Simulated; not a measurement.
# Simulated STM of Cu(111)-(2x2)-Mn surface alloy, part 2 of 3

Wanted: filled- and empty-state images of Cu(111)-(2x2)-Mn surface alloy.

Plane-wave DFT, PBE-D3(BJ), built-in PAW (the session's first sound run).

So far, work function, upper face (eV): step 2 (relaxing the slab) 4.41.

## (3) Images and spectra

This step: plane-wave DFT, PBE-D3(BJ), built-in PAW; Tersoff-Hamann images.

In the Tersoff-Hamann model the current follows the density of the states between the Fermi level and the bias, at the tip's place. That density is a faint tail, so the mesh is dense, empty bands are added and converged tightly, and narrow windows give the spectrum.

Input file input.yaml:

```yaml
crystal:
  lattice:
    - [5.1053109602, 0.0, 0.0]
    - [2.5526554801, 4.4213289857, 0.0]
    - [0.0, 0.0, 23.6647034153]
  atoms:
    - { symbol: Cu, position: [0.0, 0.0, 0.3591847255] }
    - { symbol: Cu, position: [0.0, 0.5, 0.3591847255] }
    - { symbol: Cu, position: [0.5, 0.0, 0.3591847255] }
    - { symbol: Cu, position: [0.5, 0.5, 0.3591847255] }
    - { symbol: Cu, position: [0.1666666667, 0.1666666667, 0.4472582769] }
    - { symbol: Cu, position: [0.1666666667, 0.6666666667, 0.4472582769] }
    - { symbol: Cu, position: [0.6666666667, 0.1666666667, 0.4472582769] }
    - { symbol: Cu, position: [0.6666666667, 0.6666666667, 0.4472582769] }
    - { symbol: Cu, position: [0.3344665799, 0.3344665799, 0.5332809883] }
    - { symbol: Cu, position: [0.3344665799, 0.8310668401, 0.5332809883] }
    - { symbol: Cu, position: [0.8310668401, 0.3344665799, 0.5332809883] }
    - { symbol: Cu, position: [0.8333333333, 0.8333333333, 0.5325252415] }
    - { symbol: Cu, position: [-0.0005373802, -0.0005373802, 0.6190857648] }
    - { symbol: Cu, position: [-0.0005373802, 0.5010747604, 0.6190857648] }
    - { symbol: Cu, position: [0.5010747604, -0.0005373802, 0.6190857648] }
    - { symbol: Mn, position: [0.5, 0.5, 0.6378717555], spin: 3.5 }
magnetization:
  spin_polarized: true
kpoints:
  mp_grid: { grid: [12, 12, 1] }
hamiltonian:
  xc: pbe
  dispersion: d3bj
scf:
  occupations: { method: fermi_dirac, width: 0.05 }
  convergence: { dr2_threshold: 1.0e-09 }
  n_extra_bands: 31
efield:
  axis: 3
  dipole_correction: true
  ramp_position: 0.97
  ramp_width: 0.06
output:
  band_densities:
    - { e_range: [-0.3, 0] }
    - { e_range: [-1.0, 0] }
    - { e_range: [-2.0, 0] }
    - { e_range: [0, 0.3] }
    - { e_range: [0, 1.0] }
    - { e_range: [0, 2.0] }
    - { e_range: [-2.0, -1.8] }
    - { e_range: [-1.8, -1.6] }
    - { e_range: [-1.6, -1.4] }
    - { e_range: [-1.4, -1.2] }
    - { e_range: [-1.2, -1.0] }
    - { e_range: [-1.0, -0.8] }
    - { e_range: [-0.8, -0.6] }
    - { e_range: [-0.6, -0.4] }
    - { e_range: [-0.4, -0.2] }
    - { e_range: [-0.2, 0.0] }
    - { e_range: [0.0, 0.2] }
    - { e_range: [0.2, 0.4] }
    - { e_range: [0.4, 0.6] }
    - { e_range: [0.6, 0.8] }
    - { e_range: [0.8, 1.0] }
    - { e_range: [1.0, 1.2] }
    - { e_range: [1.2, 1.4] }
    - { e_range: [1.4, 1.6] }
    - { e_range: [1.6, 1.8] }
    - { e_range: [1.8, 2.0] }
  band_residual_tolerance: 0.0001
  dos: { projected: true, e_range: [-5, 4] }
  write_potential: true
  write_density: true
  volumetric_format: npy
```

Launch:

```
$ dft run input.yaml --threads 4 --pin off --max-ram 12288MiB --backend cpu --events-out ev --progress --plain --runs-dir out
```

Numbers of over 12 decimals in the logs are rounded to 6 here.

Log:

```text
Warning: the band count 181 (scf.n_extra_bands) hosts the net moment |M| = 3.5000 μB (N_el = 300) but caps the reachable moment at 2·n_bands − N_el = 62.0000 μB, below the 183 bands that the automatic rule leaves for it — a moment growing past the seed, or the majority channel's smearing tail, pins there with fewer empty majority states than that count leaves; raise or omit scf.n_extra_bands unless the cap is intended
[...]
Crystal: 16 atoms, lattice volume = 534.166 Å³
Basis set: ecut = 420 eV, 10513 PW (Γ)
Bands: 181, of which v1, the nominal top of the filled ones, is band 150 counted from 1 (149 counted from 0)
Symmetry: 6 space group operations
k-points: 19 of 144 (time reversal used)
[...]
Starting moments: Σ|m| = 3.5 μB on 1 of 16 sites
[...]
SCF iter   1: F=—  HF=-103291.940514 eV  |F-HF|=—  |Δ(HF+E_count)|=         —  Δρ=8.03e-2 (↑7.62e-2 ↓8.03e-2)  dr2=8.52e1  dr2_m=5.59e-1  M=4.223 μB ∫|m|=4.501 μB  β_m=1.00  ethr=3.10e-3  p=0.000 e·Å  D=1.51e-6 V/Å  ΔV_dip=-0.00 eV  dr2_dipole=1.16e0  V_vac-E_F(+/−)=4.46/4.46 eV  ⟨swp⟩=7.3  Hψ=28590  notcnv=0  defer=343
[...]
SCF iter  18: F=-103279.108639 eV  HF=-103279.108639 eV  |F-HF|=6.40e-10  |Δ(HF+E_count)|=  5.53e-10  Δρ=9.87e-8 (↑8.86e-8 ↓9.87e-8)  dr2=1.02e-10  dr2_m=1.63e-11  M=4.647 μB ∫|m|=4.956 μB  ethr=1.00e-12  p=0.044 e·Å  D=1.49e-2 V/Å  ΔV_dip=-0.35 eV  dr2_dipole=2.42e-12  V_vac-E_F(+/−)=4.45/4.80 eV  ⟨swp⟩=17.5  Hψ=31113  notcnv=0
[...]
SCF 1 converged in 18 iterations: F = -103279.108639 eV  dr2 = 1.02e-10
[...]
SCF converged after 18 iterations
Magnetization: 4.6475 μB (152.3237 up, 147.6763 down)
Absolute magnetization: 4.9651 μB (∫|ρ↑−ρ↓|, with the PAW one-centre terms)
[...]
Per-site moments (μB) at R_I (Å): [(0.00895453, 1.052970), (0.00895453, 1.052970), (0.00895453, 1.052970), (0.011588, 1.052970), (0.014878, 1.039118), (0.00736283, 1.030722), (0.00736283, 1.030722), (0.00736283, 1.030722), (0.020824, 1.035484), (0.020824, 1.035484), (0.020824, 1.035484), (0.00242476, 1.030722), (0.071352, 1.036761), (0.071352, 1.036761), (0.071352, 1.036761), (3.977986, 1.068822)]
Free energy (F): -103279.108639 eV
[...]
Internal energy: -103279.066145 eV  (E = F + TS)
E sigma→0 (E₀):  -103279.087392 eV
Entropy (-TS):   -0.042494 eV (-2.656 meV/atom)
Fermi energy:    3.066768 eV
Dipole field:    D = 0.014945 V/Å  (p = 0.044117 e·Å, saw-weighted, corrected)
Work function:   Φ+ = 4.4461 eV   Φ− = 4.7998 eV
[...]
--- Band table (eV; the first three rows and the last of 38) ---
  k-point 0 ↑: bands = [... 146 lower, 1.7752, 1.7761, 2.6579, 2.7970, 2.7970, 2.8217, 3.8217, 3.8252, ... 27 higher]
  k-point 1 ↑: bands = [... 146 lower, 1.7522, 1.8404, 2.4204, 2.7832, 2.8197, 2.8904, 3.2623, 3.7101, ... 27 higher]
  k-point 2 ↑: bands = [... 146 lower, 1.6859, 1.8059, 2.1258, 2.4466, 2.8558, 2.8619, 3.2461, 3.5749, ... 27 higher]
  k-point 18 ↓: bands = [... 146 lower, 2.2948, 2.3773, 3.4863, 3.5318, 3.8677, 4.0977, 4.1662, 4.7937, ... 27 higher]
--- Band densities, each state counted as filled ---
  window                                       electrons  max residual (eV)  cut levels
  e_range: [-0.3, 0]                 1.395833 + 0.770833             3.1e-6           0
  e_range: [-1, 0]                   3.069444 + 3.194444             3.1e-6           0
  e_range: [-2, 0]                 22.722222 + 21.763889             3.1e-6           0
  e_range: [0, 0.3]                  0.333333 + 1.041667             1.9e-5           0
  e_range: [0, 1]                    2.229167 + 4.520833             3.1e-5           0
  e_range: [0, 2]                    4.937500 + 8.826389             3.1e-5           0
  e_range: [-2, -1.8]                5.986111 + 5.812500             1.4e-6           0
  e_range: [-1.8, -1.6]              7.493056 + 6.833333             1.3e-6           0
  e_range: [-1.6, -1.4]              4.645833 + 4.277778             1.2e-6           0
  e_range: [-1.4, -1.2]              1.111111 + 1.270833             1.9e-6           0
  e_range: [-1.2, -1]                0.416667 + 0.375000             2.0e-6           0
  e_range: [-1, -0.8]                0.708333 + 0.930556             1.9e-6           0
  e_range: [-0.8, -0.6]              0.750000 + 0.506944             2.0e-6           0
  e_range: [-0.6, -0.4]              0.131944 + 0.631944             2.0e-6           0
  e_range: [-0.4, -0.2]              0.895833 + 0.645833             2.1e-6           0
  e_range: [-0.2, 0]                 0.583333 + 0.479167             3.1e-6           0
  e_range: [0, 0.2]                  0.250000 + 0.854167             1.9e-5           0
  e_range: [0.2, 0.4]                0.458333 + 0.625000             1.7e-5           0
  e_range: [0.4, 0.6]                1.000000 + 0.562500             3.1e-5           0
  e_range: [0.6, 0.8]                0.229167 + 1.430556             2.4e-5           0
  e_range: [0.8, 1]                  0.291667 + 1.048611             1.8e-5           0
  e_range: [1, 1.2]                  0.708333 + 0.673611             1.6e-5           0
  e_range: [1.2, 1.4]                0.645833 + 1.159722             1.5e-5           0
  e_range: [1.4, 1.6]                0.430556 + 1.041667             1.2e-5           0
  e_range: [1.6, 1.8]                0.423611 + 0.798611             1.3e-5           0
  e_range: [1.8, 2]                  0.500000 + 0.631944             1.2e-5           0
```

Wall time 5.8 min (4 threads of Intel Xeon Platinum 8259CL at 2.50GHz (Skylake/Cascade Lake), shared host); peak memory 4.7 GiB.

Numbers from this step:

```yaml
energy_at_zero_smearing: -103279.0874 eV
total_moment: 4.647 μB
work_function_upper_face: 4.446 eV
work_function_lower_face: 4.800 eV
dipole_along_the_normal: 0.04412 e·Å
decay_constant_at_minus_0p3_v: 1.143 Å⁻¹
decay_constant_at_minus_1_v: 1.163 Å⁻¹
decay_constant_at_minus_2_v: 1.194 Å⁻¹
decay_constant_at_plus_0p3_v: 1.096 Å⁻¹
decay_constant_at_plus_1_v: 1.058 Å⁻¹
decay_constant_at_plus_2_v: 0.9982 Å⁻¹
step_between_the_vacuum_levels: -0.3537 eV
```

Tip height over the top atom over a1 and a2. Constant current at the density 2.249e-04 e/Å^3, sample bias +0.3 V.

Ten even steps from '_' (2.38 Å) to '@' (2.61 Å):
```
--====++++++++++====--::....__....::
::--==++++++++++++==--::..________..
::--==++**********++==--::..______..
..::==++**########**++==::..________
..::==++**##%%%%%%##**++==::....__..
::::==++**##%%%%%%%%##**++==::::....
::--==++**##%%@@@@@@%%##**++==--::::
----==++**##%%@@@@@@@@%%##**++==----
======++**##%%@@@@@@@@@@%%##**++====
======++**##%%%%@@@@@@@@%%%%##**++==
======++++**##%%%%@@@@@@%%%%##**++++
========++++**##%%%%%%%%%%%%##**++++
==========++++**##############**++++
============++++****************++++
======--======++++++++++++++++++++++
====================================
====================----::::::----==
====================--::::....::::--
```
Columns: a1 from 0 to 0.944; rows upwards: a2 from 0 to 0.944.

Tip height over the top atom over a1 and a2. Constant current at the density 2.365e-04 e/Å^3, sample bias +0.3 V, tip polarisation 0.4 along the up spin.

Ten even steps from '_' (2.33 Å) to '@' (2.71 Å):
```
::::--------------::::....______....
..::----========----::....________..
..::--====++++++====--::..__________
..::--==++********++==--::..________
..::--==****######****==--::..______
..::--==**##%%%%%%%%##**==--::......
..::--==**##%%@@@@@@%%##**==--::....
::::--==**##%%@@@@@@@@%%##**==--::::
::::--==++**%%@@@@@@@@@@%%**++==--::
::::----==**##%%@@@@@@@@%%##**==----
::::::--==++**##%%@@@@@@%%##**++==--
::::::::--==++**##%%%%%%%%##**++==--
::::::::::--==++****######****++==--
::::....::::--====++********++====--
::::......::::----==============----
::::::....::::::--------------------
::::::::::::::::::::::::::::::::::::
::::::::::::::::::::::............::
```
Columns: a1 from 0 to 0.944; rows upwards: a2 from 0 to 0.944.

Tip height over the top atom over a1 and a2. Constant current at the density 6.253e-04 e/Å^3, sample bias -1 V.

Ten even steps from '0' (2.38 Å) to '9' (2.65 Å):
```
222222222222211122
233333333332211112
233444444433211111
234455665544321111
234566777665432111
234567888876543222
234567899987654322
233467899998764332
223456899999865432
222345789999875432
212234678999876432
111123467888876432
100012345677765432
100001234566665432
100000123445554432
210000122334444332
211000112233333332
222111122222222222
```
Columns: a1 from 0 to 0.944; rows upwards: a2 from 0 to 0.944.

Tip height over the top atom over a1 and a2. Constant current at the density 1.120e-03 e/Å^3, sample bias -2 V, tip polarisation 0.4 along the up spin.

Ten even steps from '0' (2.33 Å) to '9' (2.73 Å):
```
222222222221111111
222333333222110011
123344444332110001
123455555543211001
123456777654321111
123467788776432111
223467899987643221
223457899998754322
222356799999765322
222345789999875432
111234578999875432
111123457788775432
100012345677765432
100001234556655432
100000123344444332
110000112233333322
211000112222222222
221111112222111122
```
Columns: a1 from 0 to 0.944; rows upwards: a2 from 0 to 0.944.

Density over a1 and a2. Constant height 4 Å over the top atom, sample bias +2 V, tip polarisation 0.4 along the up spin.

Values in units of 1e-4 e/Å³, 12 rows by 16 columns, each cell a mean:
```
1.1 1.1 1.2 1.2 1.2 1.2 1.2 1.2 1.1 1.1 1.1 1.0 1.0 1.0 1.0 1.0
1.1 1.2 1.3 1.3 1.4 1.4 1.4 1.4 1.3 1.2 1.1 1.0 1.0 1.0 1.0 1.0
1.1 1.2 1.3 1.5 1.6 1.6 1.7 1.6 1.5 1.4 1.3 1.2 1.1 1.0 1.0 1.0
1.1 1.2 1.4 1.5 1.7 1.8 1.9 1.9 1.8 1.7 1.5 1.3 1.2 1.1 1.0 1.0
1.1 1.2 1.3 1.5 1.7 1.9 2.0 2.0 2.0 1.9 1.8 1.6 1.4 1.2 1.1 1.1
1.1 1.1 1.3 1.4 1.6 1.8 2.0 2.1 2.1 2.1 1.9 1.7 1.5 1.4 1.2 1.1
1.1 1.1 1.2 1.3 1.5 1.6 1.8 2.0 2.1 2.1 2.0 1.8 1.7 1.5 1.3 1.2
1.1 1.0 1.1 1.2 1.3 1.5 1.6 1.8 1.9 1.9 1.9 1.8 1.7 1.5 1.3 1.2
1.1 1.0 1.0 1.0 1.1 1.2 1.4 1.5 1.6 1.7 1.7 1.7 1.6 1.5 1.3 1.2
1.1 1.0 1.0 1.0 1.0 1.1 1.2 1.3 1.4 1.5 1.5 1.5 1.5 1.4 1.3 1.2
1.1 1.0 1.0 1.0 1.0 1.0 1.1 1.1 1.2 1.2 1.3 1.3 1.3 1.2 1.2 1.1
1.1 1.1 1.1 1.1 1.1 1.1 1.1 1.1 1.1 1.1 1.1 1.1 1.1 1.1 1.1 1.1
```
Columns: a1 from 0 to 0.944; rows upwards: a2 from 0 to 0.944.

Local density of states 4 A over the top atom against energy, zero at the Fermi level; values in e/(Å³ eV):

| energy (eV) | mean over the cell | over Mn (atom 16) | over Cu (atom 13) |
| --- | --- | --- | --- |
| -1.90 | 8.9e-6 | 1.4e-5 | 7.5e-6 |
| -1.70 | 6.9e-6 | 8.7e-6 | 6.5e-6 |
| -1.50 | 7.7e-6 | 9.5e-6 | 7.2e-6 |
| -1.30 | 1.5e-5 | 1.9e-5 | 1.4e-5 |
| -1.10 | 1.4e-5 | 1.6e-5 | 1.3e-5 |
| -0.90 | 1.4e-5 | 1.7e-5 | 1.3e-5 |
| -0.70 | 1.7e-5 | 2.1e-5 | 1.5e-5 |
| -0.50 | 1.9e-5 | 2.2e-5 | 1.8e-5 |
| -0.30 | 2.9e-5 | 3.4e-5 | 2.7e-5 |
| -0.10 | 2.5e-5 | 3.0e-5 | 2.4e-5 |
| 0.10 | 3.9e-5 | 4.1e-5 | 3.8e-5 |
| 0.30 | 2.8e-5 | 3.6e-5 | 2.6e-5 |
| 0.50 | 4.2e-5 | 5.3e-5 | 3.8e-5 |
| 0.70 | 3.7e-5 | 4.6e-5 | 3.5e-5 |
| 0.90 | 8.0e-5 | 1.0e-4 | 7.3e-5 |
| 1.10 | 6.2e-5 | 9.1e-5 | 5.3e-5 |
| 1.30 | 1.1e-4 | 1.8e-4 | 8.9e-5 |
| 1.50 | 7.8e-5 | 1.4e-4 | 5.9e-5 |
| 1.70 | 1.3e-4 | 2.2e-4 | 9.6e-5 |
| 1.90 | 1.3e-4 | 2.4e-4 | 9.2e-5 |

Spin polarisation of the vacuum states at 4 A against energy, zero at the Fermi level:

| energy (eV) | mean over the cell | over Mn (atom 16) | over Cu (atom 13) |
| --- | --- | --- | --- |
| -1.90 | 0.211 | 0.534 | 0.0352 |
| -1.70 | 0.0806 | 0.426 | -0.0604 |
| -1.50 | 0.0344 | 0.329 | -0.0866 |
| -1.30 | 0.283 | 0.494 | 0.191 |
| -1.10 | 0.00387 | 0.333 | -0.121 |
| -0.90 | 0.0496 | 0.236 | -0.0262 |
| -0.70 | 0.477 | 0.671 | 0.391 |
| -0.50 | 0.111 | 0.354 | 0.0208 |
| -0.30 | 0.201 | 0.503 | 0.0825 |
| -0.10 | 0.372 | 0.746 | 0.220 |
| 0.10 | 0.275 | 0.681 | 0.136 |
| 0.30 | 0.422 | 0.860 | 0.226 |
| 0.50 | 0.434 | 0.647 | 0.336 |
| 0.70 | -0.242 | -0.126 | -0.298 |
| 0.90 | -0.206 | 0.0859 | -0.334 |
| 1.10 | -0.0412 | -0.0511 | -0.0438 |
| 1.30 | -0.334 | -0.262 | -0.379 |
| 1.50 | -0.204 | -0.275 | -0.138 |
| 1.70 | -0.417 | -0.490 | -0.358 |
| 1.90 | -0.509 | -0.432 | -0.568 |

States from -0.3 to 0 eV. The planar mean of the window's density by height over the top atom:

| height over the top atom (Å) | planar mean of the window's density (e/Å³) |
| --- | --- |
| 1.50 | 0.00181 |
| 1.75 | 0.00111 |
| 2.00 | 6.7e-4 |
| 2.25 | 3.9e-4 |
| 2.50 | 2.3e-4 |
| 2.75 | 1.3e-4 |
| 3.00 | 7.8e-5 |
| 3.25 | 4.5e-5 |
| 3.50 | 2.5e-5 |
| 3.75 | 1.4e-5 |
| 4.00 | 8.1e-6 |
| 4.25 | 4.6e-6 |
| 4.50 | 2.6e-6 |
| 4.75 | 1.4e-6 |
| 5.00 | 8.0e-7 |
| 5.25 | 4.5e-7 |
| 5.50 | 2.5e-7 |
| 5.75 | 1.4e-7 |
| 6.00 | 7.8e-8 |
| 6.25 | 4.4e-8 |
| 6.50 | 2.4e-8 |
| 6.75 | 1.4e-8 |
| 7.00 | 7.8e-9 |

Projected DOS per atom over height of the atomic layer and energy from the Fermi level. Layers: Cu4 Cu4 Cu4 MnCu3 from below.

Values in states/eV, 22 rows by 4 columns, each cell a mean:
```
0.04 0.05 0.05 0.06
0.05 0.05 0.05 0.07
0.07 0.09 0.08 0.12
0.10 0.12 0.12 0.16
0.12 0.12 0.13 0.22
0.16 0.18 0.18 0.53
0.16 0.17 0.17 0.84
0.20 0.17 0.15 0.99
0.27 0.25 0.24 0.53
0.23 0.19 0.20 0.38
0.36 0.31 0.29 0.38
0.37 0.31 0.33 0.36
0.59 0.37 0.41 0.38
4.46 3.80 2.86 1.61
4.64 3.16 3.71 3.56
3.57 2.68 3.03 3.58
4.91 3.49 3.22 4.09
2.25 2.88 3.16 3.23
1.89 2.38 2.29 2.25
1.23 2.18 2.14 1.66
0.79 1.92 1.97 1.15
0.47 1.16 1.23 0.57
```
Columns: height of the atomic layer (Å) from 8.5 to 14.8; rows upwards: energy from the Fermi level (eV) from -4.97 to 3.92.

Site moment by atom:

| atom | site moment (μB) |
| --- | --- |
| Cu1 | 0.01 |
| Cu2 | 0.01 |
| Cu3 | 0.01 |
| Cu4 | 0.01 |
| Cu5 | 0.01 |
| Cu6 | 0.01 |
| Cu7 | 0.01 |
| Cu8 | 0.01 |
| Cu9 | 0.02 |
| Cu10 | 0.02 |
| Cu11 | 0.02 |
| Cu12 | 0.00 |
| Cu13 | 0.07 |
| Cu14 | 0.07 |
| Cu15 | 0.07 |
| Mn16 | 3.98 |

Spin density in the ca plane at fractional y = 0.500, with atoms of Cu and Mn within 0.2 Å of it.

Values in e/Å³, 8 rows by 16 columns, each cell a mean:
```
0.0 0.0 0.0 0.0 0.0 0.0 0.0 0.0 0.0 0.0 0.0 0.0 0.0 0.0 0.0 0.0
0.0 0.0 0.0 0.0 0.0 0.0 0.0 0.0 0.0 0.0 0.0 0.0 0.0 0.0 0.0 0.0
0.0 0.0 0.0 0.0 0.0 0.0 0.0 0.1 0.3 0.1 0.0 0.0 0.0 0.0 0.0 0.0
0.0 0.0 0.0 0.0 0.0 0.0 0.0 0.6 3.6 0.2 0.0 0.0 0.0 0.0 0.0 0.0
0.0 0.0 0.0 0.0 0.0 0.0 0.0 0.4 2.2 0.2 0.0 0.0 0.0 0.0 0.0 0.0
0.0 0.0 0.0 0.0 0.0 0.0 0.0 0.0 0.1 0.0 0.0 0.0 0.0 0.0 0.0 0.0
0.0 0.0 0.0 0.0 0.0 0.0 0.0 0.0 0.0 0.0 0.0 0.0 0.0 0.0 0.0 0.0
0.0 0.0 0.0 0.0 0.0 0.0 0.0 0.1 0.0 0.0 0.0 0.0 0.0 0.0 0.0 0.0
```
Columns run along c (16.0 Å, from fractional 0.29 to 0.97 of the cell), rows up along a (5.1 Å). Atoms in or near the plane, at fractional coordinates: Cu at (0.36, 0.00), Cu at (0.36, 0.50), Cu at (0.62, 0.00), Mn at (0.64, 0.50).

Band density in the ca plane at fractional y = 0.500, with atoms of Cu and Mn within 0.2 Å of it.

Ten steps, logarithmic in the rise over the least value, from '0' (0.00 Å⁻³) to '9' (0.17 Å⁻³), each cell a mean:
```
13458842223333333322587432210000000000000000
12344532233333333333344332210000000000000000
12333332333333333333333333210000000000000000
12333332334333334333334433210000000000000000
12334332233333333333334543210000000000000000
12346732233322333332357753210000000000000000
23469952223222233322369973211000000000000000
13458842223322233322368963211000000000000000
12344532233333333333346643210000000000000000
12333332333333334333334443210000000000000000
12333332333333334333333433210000000000000000
12334332233333333333333332210000000000000000
12346732233333333332466432210000000000000000
23469952223333333322699543210000000000000000
```
Columns run along c (16.0 Å, from fractional 0.29 to 0.97 of the cell), rows up along a (5.1 Å). Atoms in or near the plane, at fractional coordinates: Cu at (0.36, 0.00), Cu at (0.36, 0.50), Cu at (0.62, 0.00), Mn at (0.64, 0.50).

[end of part 2 of 3]

[Logs are printed without paths, hosts, clocks, repeated set-up lines and the standing remarks that a program may print on its own settings, such as how far it seeks lower states.]

[Hosts, paths, dates, database ids (printed as entryN), source tags and the programs' standing remarks are cut or masked in the printed files.]
